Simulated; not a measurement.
## CdFe2Bi2: relaxing a made-up structure

The structure is tetragonal, space group I4/mmm (No. 139). The conventional cell has a = 3.484 Å, b = 3.484 Å, c = 18.971 Å, α = 90.00°, β = 90.00°, γ = 90.00°. Nearest to Bi lie 4 Fe at 2.80 Å and 4 Bi at 3.48 Å and 4 Cd at 3.55 Å. Nearest to Cd lie 4 Cd at 3.48 Å and 8 Bi at 3.55 Å. Nearest to Fe lie 4 Fe at 2.46 Å and 4 Bi at 2.80 Å. Farther neighbours are not listed.

```yaml
method: DFT, PBE, plane-wave PAW, files of the set soft_1, scalar-relativistic, ferromagnetic start, cell and ions relaxed at zero pressure; PAW set soft_1
program: unnamed code
settings: cutoff 420 eV, 7×7×7 k-mesh, Fermi-Dirac occupations, smearing width 0.05 eV, collinear spin, PAW set soft 1, starting moments 0 0 0 3 3 μB
cost: 1 run, 4.1 min in all on 4 threads of Arm Neoverse V2, shared host (the runs of this entry)
notes: The run is spin-polarised, with a total moment of 4.29 μB a cell (absolute 4.96). Spin-orbit coupling is left out, which can matter for elements this heavy.
space_group_relaxed: I4/mmm
conventional_cell: a = 3.484, b = 3.484, c = 18.971 Å; α = 90.0°, β = 90.0°, γ = 90.0°
volume_per_atom: 23.03 Å³ (guess 19.69)
total_moment: 4.29 μB in the cell of 5 atoms
```

CdFe2Bi2 relaxes to I4/mmm with a = 3.484, b = 3.484 and c = 18.971 Å. The guessed volume was 15 % too small.

[Logs are printed without paths, hosts, clocks, repeated set-up lines and the standing remarks that a program may print on its own settings, such as how far it seeks lower states.]

[Hosts, paths, dates, database ids (printed as entryN), source tags and the programs' standing remarks are cut or masked in the printed files.]
